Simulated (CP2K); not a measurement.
# Near-edge X-ray absorption of propane by TDDFT, part 2 of 2

Aim: the absorption lines of gas-phase propane (C K edge), atom by atom, and how they depend on functional, basis and the core-level correction.

CP2K 2026.2; core excitations of propane by linear-response TDDFT with core-valence separation.

So far. Step 2 (Relaxing the start structure): The optimisation converged. Bond lengths (Å): C1–C2 1.531, C2–C3 1.531, C–H 1.099 to 1.102. Step 4 (GW2X correction, C K edge): Against PBEh(45%) in aug-cc-pVDZ, the leading lines move by +6.38 eV (C1, to 290.59) and +6.16 eV (C2, to 289.86).

### Step 5. Another functional, C K edge

Level of this step: core excitations by linear-response TDDFT with core-valence separation, all-electron GAPW, PBE0 (CP2K).

Changed: functional from PBEh(45%) to PBE0.

run.inp reads:

```
&GLOBAL
  PROJECT mol
  RUN_TYPE ENERGY
  PRINT_LEVEL LOW
  PREFERRED_DIAG_LIBRARY SCALAPACK
&END GLOBAL
&FORCE_EVAL
  &DFT
    BASIS_SET_FILE_NAME EMSL_BASIS_SETS
    POTENTIAL_FILE_NAME POTENTIAL
    AUTO_BASIS RI_XAS MEDIUM
    CHARGE 0
    &MGRID
      CUTOFF 300
      REL_CUTOFF 50
      NGRIDS 5
    &END MGRID
    &QS
      METHOD GAPW
    &END QS
    &POISSON
      PERIODIC NONE
      PSOLVER WAVELET
    &END POISSON
    &SCF
      SCF_GUESS ATOMIC
      EPS_SCF 1.0E-07
      MAX_SCF 60
    &END SCF
    &XC
      &XC_FUNCTIONAL
        &HYB_GGA_XC_PBEH
        &END HYB_GGA_XC_PBEH
      &END XC_FUNCTIONAL
      &HF
        FRACTION 0.25
        &MEMORY
          MAX_MEMORY 3600
        &END MEMORY
      &END HF
    &END XC
    &XAS_TDP
      &DONOR_STATES
        DEFINE_EXCITED BY_INDEX
        ATOM_LIST 1 2
        STATE_TYPES 1s 1s
        N_SEARCH 3
        LOCALIZE
      &END DONOR_STATES
      TAMM_DANCOFF T
      N_EXCITED 30
      GRID C 150 200
      &KERNEL
        RI_REGION 3
        &XC_FUNCTIONAL
          &HYB_GGA_XC_PBEH
          &END HYB_GGA_XC_PBEH
        &END XC_FUNCTIONAL
        &EXACT_EXCHANGE
          FRACTION 0.25
        &END EXACT_EXCHANGE
      &END KERNEL
    &END XAS_TDP
    &LOCALIZE
    &END LOCALIZE
  &END DFT
  &SUBSYS
    &CELL
      ABC 13 13 13
      PERIODIC NONE
    &END CELL
    &TOPOLOGY
      &CENTER_COORDINATES
      &END CENTER_COORDINATES
    &END TOPOLOGY
    &COORD
      C     1.140537    0.516470   -0.322537
      C     0.131868   -0.604658   -0.059212
      C    -1.237916   -0.071219    0.366900
      H     2.119852    0.122133   -0.627693
      H     0.786340    1.186136   -1.120372
      H     1.292624    1.129641    0.578127
      H     0.523999   -1.278812    0.718495
      H     0.021908   -1.221725   -0.965020
      H    -1.954669   -0.883115    0.552445
      H    -1.159677    0.524283    1.288645
      H    -1.664866    0.580866   -0.409777
    &END COORD
    &KIND C
      BASIS_SET aug-cc-pVDZ
      POTENTIAL ALL
    &END KIND
    &KIND H
      BASIS_SET aug-cc-pVDZ
      POTENTIAL ALL
    &END KIND
  &END SUBSYS
&END FORCE_EVAL
```

Started as:

```sh
> OMP_NUM_THREADS=2 cp2k.psmp -i run.inp -o run.out
```

Numbers of over 12 decimals in the logs are rounded to 6 here.

Log:

```text
 [... SCF ...]
 Total energy:                                              -118.995995
 [...]
  # Start of calculations for donor state of type 1s for atom   1 of kind C
    The following localized MO(s) have been associated with the donor state(s)
    based on the overlap with the components of a minimal STO basis:
                                             Spin   MO index     overlap(sum)
                                                1          2          0.98914
[...]
Mulliken population analysis retricted to the associated MO(s) yields:
                                                  Spin  MO index     charge
                                                     1         1      0.988
    Calculations done:
    First singlet XAS excitation energy (eV):                277.151694
  !===========================================================================!
  !     End of TDDFPT driven X-rays absorption spectroscopy calculations      !
  !===========================================================================!
 ENERGY| Total FORCE_EVAL ( QS ) energy [hartree]           -118.995995
```

Wall time 48 s (2 threads of Arm Neoverse V1, shared host); peak memory 1.5 GiB; 83 s of CPU time.

Against PBEh(45%) in aug-cc-pVDZ, the leading line moves by -6.55 eV, to 277.15 eV; the strength of C2's goes from 0.0091 to 0.0043. For C1 the rule picks another line of the list in the two runs, so no shift is given. The next line of C2 over the strength cut lies 0.70 eV higher, against 0.64.

### Step 6. Another basis, C K edge

Changed: basis from aug-cc-pVDZ to aug-pc-1.

run.inp reads:

```
&GLOBAL
  PROJECT mol
  RUN_TYPE ENERGY
  PRINT_LEVEL LOW
  PREFERRED_DIAG_LIBRARY SCALAPACK
&END GLOBAL
&FORCE_EVAL
  &DFT
    BASIS_SET_FILE_NAME EMSL_BASIS_SETS
    POTENTIAL_FILE_NAME POTENTIAL
    AUTO_BASIS RI_XAS MEDIUM
    CHARGE 0
    &MGRID
      CUTOFF 300
      REL_CUTOFF 50
      NGRIDS 5
    &END MGRID
    &QS
      METHOD GAPW
    &END QS
    &POISSON
      PERIODIC NONE
      PSOLVER WAVELET
    &END POISSON
    &SCF
      SCF_GUESS ATOMIC
      EPS_SCF 1.0E-07
      MAX_SCF 60
    &END SCF
    &XC
      &XC_FUNCTIONAL
        &HYB_GGA_XC_PBEH
          _BETA 0.45
        &END HYB_GGA_XC_PBEH
      &END XC_FUNCTIONAL
      &HF
        FRACTION 0.45
        &MEMORY
          MAX_MEMORY 3600
        &END MEMORY
      &END HF
    &END XC
    &XAS_TDP
      &DONOR_STATES
        DEFINE_EXCITED BY_INDEX
        ATOM_LIST 1 2
        STATE_TYPES 1s 1s
        N_SEARCH 3
        LOCALIZE
      &END DONOR_STATES
      TAMM_DANCOFF T
      N_EXCITED 30
      GRID C 150 200
      &KERNEL
        RI_REGION 3
        &XC_FUNCTIONAL
          &HYB_GGA_XC_PBEH
            _BETA 0.45
          &END HYB_GGA_XC_PBEH
        &END XC_FUNCTIONAL
        &EXACT_EXCHANGE
          FRACTION 0.45
        &END EXACT_EXCHANGE
      &END KERNEL
    &END XAS_TDP
    &LOCALIZE
    &END LOCALIZE
  &END DFT
  &SUBSYS
    &CELL
      ABC 13 13 13
      PERIODIC NONE
    &END CELL
    &TOPOLOGY
      &CENTER_COORDINATES
      &END CENTER_COORDINATES
    &END TOPOLOGY
    &COORD
      C     1.140537    0.516470   -0.322537
      C     0.131868   -0.604658   -0.059212
      C    -1.237916   -0.071219    0.366900
      H     2.119852    0.122133   -0.627693
      H     0.786340    1.186136   -1.120372
      H     1.292624    1.129641    0.578127
      H     0.523999   -1.278812    0.718495
      H     0.021908   -1.221725   -0.965020
      H    -1.954669   -0.883115    0.552445
      H    -1.159677    0.524283    1.288645
      H    -1.664866    0.580866   -0.409777
    &END COORD
    &KIND C
      BASIS_SET aug-pc-1
      POTENTIAL ALL
    &END KIND
    &KIND H
      BASIS_SET aug-pc-1
      POTENTIAL ALL
    &END KIND
  &END SUBSYS
&END FORCE_EVAL
```

Log:

```text
 [... SCF ...]
 Total energy:                                              -118.991499
 [...]
  # Start of calculations for donor state of type 1s for atom   1 of kind C
    The following localized MO(s) have been associated with the donor state(s)
    based on the overlap with the components of a minimal STO basis:
                                             Spin   MO index     overlap(sum)
                                                1          2          0.99444
[...]
Mulliken population analysis retricted to the associated MO(s) yields:
                                                  Spin  MO index     charge
                                                     1         1      0.994
    Calculations done:
    First singlet XAS excitation energy (eV):                283.423872
  !===========================================================================!
  !     End of TDDFPT driven X-rays absorption spectroscopy calculations      !
  !===========================================================================!
 ENERGY| Total FORCE_EVAL ( QS ) energy [hartree]           -118.991499
```

It took 51 s on 2 threads; peak memory 1.5 GiB; 87 s of CPU time.

Against PBEh(45%) in aug-cc-pVDZ, the leading line moves by -0.28 eV, to 283.42 eV. For C1 the rule picks another line of the list in the two runs, so no shift is given.

| atom | energy (eV) | states | strength, one atom |
| --- | --- | --- | --- |
| C1 (bonded to C and 3 H), 2 alike | 283.19 | 1 | 0.0059 |
|  | 283.93 | 1 | 0.0165 |
|  | 283.95 | 1 | 0.0160 |
|  | 284.77 | 1 | 0.0046 |
| C2 (bonded to 2 C and 2 H) | 283.42 | 1 | 0.0092 |
|  | 284.06 | 1 | 0.0181 |
|  | 284.45 | 1 | 0.0025 |
|  | 285.24 | 1 | 0.0051 |

### Step 7. The C K edge level by level

| level | exact exchange (%) | C1 (eV) | C2 (eV) |
| --- | --- | --- | --- |
| PBE0 | 25 | 276.94 | 277.15 |
| PBEh(45%) | 45 | 284.21* | 283.70 |
| PBEh(45%) + GW2X | 45 | 290.59* | 289.86 |

Leading lines; a star marks one with a weaker line over the strength cut below it.

### Step 8. Results

```
C 1s ionisation energy, PBEh(45%) + GW2X  : C1 291.80 and C2 291.82 eV
C K edge, leading lines, PBEh(45%) + GW2X : C1 290.59 eV and C2 289.86 eV
```

What this shows: At PBEh(45%) + GW2X the leading lines run from C2 (bonded to 2 C and 2 H) to C1 (bonded to C and 3 H) over 0.73 eV. Lines are vertical, at one geometry, with no vibrational structure. GW2X ionisation energies and lines can be off by 1 to 2 eV either way, and a good line position may hide errors that cancel. These values hold no scalar relativity, about 0.1 eV for C 1s. Rydberg lines, and the discretised continuum above threshold, depend on the basis and the box.

[Banner, clock and machine lines of the logs are left out without a mark of their own.]

[Logs are printed without paths, hosts, clocks, repeated set-up lines and the standing remarks that a program may print on its own settings, such as how far it seeks lower states.]

[Hosts, paths, dates, database ids (printed as entryN), source tags and the programs' standing remarks are cut or masked in the printed files.]
